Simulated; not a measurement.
# Effective band structure of EuMgAl4Si4 (Eu on 50 % of the Mg sites, one arrangement), part 4 of 4

Wanted: the spectral function A(k,E) of EuMgAl4Si4 (Eu on 50 % of the Mg sites, one arrangement) along the parent's path. Spin–orbit coupling is left out of the bands unless a step names it.

DFT, PBEsol+U, plane-wave PAW, default files, scalar-relativistic.

So far. Step 3 (Effective bands): The largest force component on a free atom is 0.014 eV/Å, so the atoms are at rest for these settings too. At the Fermi level the DOS is 3.64 states/eV a cell, and on the broadened curves Si 3p holds 47 % of the total there.

The structure was built from a prototype and need not be the compound's stable phase.

## Step 5: Other settings

This step: DFT, PBEsol+U, plane-wave PAW, default files, scalar-relativistic; changed: hamiltonian.dispersion = "d3bj", basis.ecutwfc = "800 eV".

Other settings are tried.

Input file input.yaml:

```yaml
crystal:
  lattice:
    - [-4.1199853522, 0.0, 6.896789375]
    - [-4.1199853522, 0.0, -6.896789375]
    - [4.1199853522, -7.1360239565, 0.0]
  atoms:
    - { symbol: Si, position: [0.5296621776, 0.787889159, 0.329460724] }
    - { symbol: Si, position: [0.5296621776, 0.787889159, 0.829460724] }
    - { symbol: Si, position: [0.0487993517, 0.3020568016, 0.3377652305] }
    - { symbol: Si, position: [0.0487993517, 0.3020568016, 0.8377652305] }
    - { symbol: Si, position: [0.4703378224, 0.212110841, 0.170539276] }
    - { symbol: Si, position: [0.4703378224, 0.212110841, 0.670539276] }
    - { symbol: Si, position: [0.9512006483, 0.6979431984, 0.1622347695] }
    - { symbol: Si, position: [0.9512006483, 0.6979431984, 0.6622347695] }
    - { symbol: Al, position: [0.3472091995, 0.9834977905, 0.3326034762] }
    - { symbol: Al, position: [0.3472091995, 0.9834977905, 0.8326034762] }
    - { symbol: Al, position: [0.8557828464, 0.4823408668, 0.3344652995] }
    - { symbol: Al, position: [0.8557828464, 0.4823408668, 0.8344652995] }
    - { symbol: Al, position: [0.6527908005, 0.0165022095, 0.1673965238] }
    - { symbol: Al, position: [0.6527908005, 0.0165022095, 0.6673965238] }
    - { symbol: Al, position: [0.1442171536, 0.5176591332, 0.1655347005] }
    - { symbol: Al, position: [0.1442171536, 0.5176591332, 0.6655347005] }
    - { symbol: Mg, position: [0.5, 0.5, 0.5] }
    - { symbol: Mg, position: [0.5, 0.5, 0.0] }
    - { symbol: Eu, position: [0.0, 0.0, 0.5], spin: 7.0 }
    - { symbol: Eu, position: [0.0, 0.0, 0.0], spin: 7.0 }
magnetization:
  spin_polarized: true
kpoints:
  mp_grid: { grid: [6, 6, 4] }
scf:
  occupations: { method: fermi_dirac, width: 0.05 }
  n_extra_bands: 22
hamiltonian:
  xc: pbesol
  pseudopotentials: { kind: paw }
  hubbard: [{ species: Eu, l: f, u_eff: 6 }]
  dispersion: d3bj
output:
  forces: true
  stress: true
  eigenstates:
    kpoints:
      - [0.0, 0.0, 0.0]
      - [-0.125, -0.125, 0.0]
      - [-0.25, -0.25, 0.0]
      - [-0.375, -0.375, 0.0]
      - [-0.5, -0.5, 0.0]
      - [-0.4166665, -0.4166665, -0.333333]
      # [... 8 more points ...]
      - [0.0833335, 0.0833335, -0.333333]
      - [0.166667, 0.166667, 0.333334]
    e_range: [-9.0, 4.0]
    unfold: { supercell_matrix: [[-1, 0, 1], [-1, 0, -1], [0, -2, 0]] }
basis:
  ecutwfc: "800 eV"
```

Command:

```sh
$ dft run input.yaml --threads 4 --pin off --max-ram 12288MiB --backend cpu --events-out ev --progress --plain --runs-dir out
```

The program printed:

```text
Warning: the band count 77 (scf.n_extra_bands) hosts the net moment |M| = 14.0000 μB (N_el = 110) but caps the reachable moment at 2·n_bands − N_el = 44.0000 μB, below the 82 bands that the automatic rule leaves for it — a moment growing past the seed, or the majority channel's smearing tail, pins there with fewer empty majority states than that count leaves; raise or omit scf.n_extra_bands unless the cap is intended
Si: projections on atomic orbitals take those of the free atom [Ne] 3s2 3p2, of charge +0.00 (hamiltonian.pseudopotentials.projection_atoms); the dataset's partial waves leave at most 6.1e-8 of an orbital's norm unspanned inside its sphere
Al: projections on atomic orbitals take those of the free atom [Ne] 3s2 3p1, of charge +0.00 (hamiltonian.pseudopotentials.projection_atoms); the dataset's partial waves leave at most 3.3e-8 of an orbital's norm unspanned inside its sphere
Mg: projections on atomic orbitals take those of the free atom [He] 2s2 2p6 3s2, of charge +0.00 (hamiltonian.pseudopotentials.projection_atoms); the dataset's partial waves leave at most 2.0e-8 of an orbital's norm unspanned inside its sphere
Eu: projections on atomic orbitals take those of the free atom [Kr 4d10] 4f7 5s2 5p6 5d0 6s2, of charge +0.00 (hamiltonian.pseudopotentials.projection_atoms); the dataset's partial waves leave at most 1.0e-3 of an orbital's norm unspanned inside its sphere
scf.n_extra_bands = 22 over 55 filled bands (N_el = 110.0): the run solves 77 bands
Engine: dft, x86_64-unknown-linux-gnu
Pseudopotentials: kind: paw
Pseudopotential: Si, paw, valence charge 4, recommended cutoff 420 eV (normal), Si.paw
Pseudopotential: Al, paw, valence charge 3, recommended cutoff 420 eV (normal), Al.paw
Pseudopotential: Mg, paw, valence charge 10, recommended cutoff 420 eV (normal), Mg.paw
Pseudopotential: Eu, paw, valence charge 17, recommended cutoff 420 eV (normal), Eu.paw
Functional definition: PBEsol
  exchange = pbesol_x
  correlation = pbesol_c
Error: memory limit exceeded: the `energy derivatives` phase needs 10.09 GiB against the 9.60 GiB that it is held to where no share of the host's memory is typed; largest carriers: wavefunctions 3.63 GiB, hubbard atomic tables 2.55 GiB, hubbard raw tables 2.55 GiB, unmodelled-tail allowance 0.36 GiB, ion tables 0.19 GiB; this run sums exchange and correlation above basis.xc_grid: 1 (its plan line states the level, wh [...]
with nothing else changed it takes a maximum of at least 10.09 GiB under --max-ram-frac 0.88, with less than a tenth to spare, and one of 11.10 GiB under --max-ram-frac 0.93 leaves up to a tenth: with no share typed a phase like this one is refused past 0.8 of the host's memory or its container's limit; a typed one leaves it held to its cap (--max-ram SIZE) and to the memory that is free; The budget is what a run with no `--max-ram-frac` typed is planned for, 0.8 of the host's memory or its container's limit. More memory there lifts it, and so does a share over 0.88 that is typed (of such a share the budget is ten elevenths): [rest of the remark cut]
```

It took 27 s on 4 threads of Intel Xeon Platinum 8259CL at 2.50GHz (Skylake/Cascade Lake), shared host; peak memory 3.4 GiB.

The run ended with an error.

The program's message: “Error: memory limit exceeded: the `energy derivatives` phase needs 10.09 GiB against the 9.60 GiB that it is held to where no share of the host's memory is typed; largest carriers: wavefunctions 3.63 …”

## Step 6: Outcome

```yaml
least_gap_of_the_main_run_on_its_meshes_and_path: under 0.05 eV or none
weight_of_the_stored_levels_near_the_edges_6_ev_each_way_at_most_held_by_levels_of_under_half_a_state: 21 %, in 10.5 levels a point
strongest_listed_peak_within_13_ev_of_the_zero_at_1486p7_ev: 1.8 eV binding, mostly Eu 4f
strongest_listed_peak_within_13_ev_of_the_zero_at_21p2_ev: 1.8 eV binding, mostly Eu 4f
eu_4f_centre_of_the_filled_part: -1.84 eV (7.0 states an atom)
```

In words: In EuMgAl4Si4 (Eu on 50 % of the Mg sites, one arrangement), 44 % of the unfolded weight of the stored levels near the edges (6 eV each way at most) lies in levels of weight 0.8 or more, which follow one band of the small cell, and 21 % in levels under 0.5 (counting the strongest levels, 40 or so a point); close or degenerate levels can share a band's weight without a visible splitting, and the cell has no clear gap on its mesh. At 21.2 eV the valence spectrum has its highest listed peak within 10.8 eV at 1.8 eV (Eu 4f). At 1486.7 eV the valence spectrum has its highest listed peak within 13 eV at 1.8 eV (Eu 4f). The shell named is the one with most of the intensity, cross sections included, not always the one with most states there. The state is magnetic, reached from one typed start; no other magnetic start was tried. Band theory can't give the multiplets or the screened and unscreened peaks that open f shells show in photoemission, so the f part is a rough guide. Spin–orbit coupling is left out, which matters for the heavy atoms here. Point labels of the unfolded spectra are those of the small cell's ideal zone; band tables of other cells use their own zones, and a strained cell shifts the points a little. One cell of 20 atoms and one direction of each star were sampled; over many such cells the split levels would merge into broadened bands.

[Logs are printed without paths, hosts, clocks, repeated set-up lines and the standing remarks that a program may print on its own settings, such as how far it seeks lower states.]

[Hosts, paths, dates, database ids (printed as entryN), source tags and the programs' standing remarks are cut or masked in the printed files.]

[Maps of the electrostatic potential energy from the program leave out the sawtooth potential of an applied field or a dipole correction, so their vacuum need not be flat; work functions include it.]
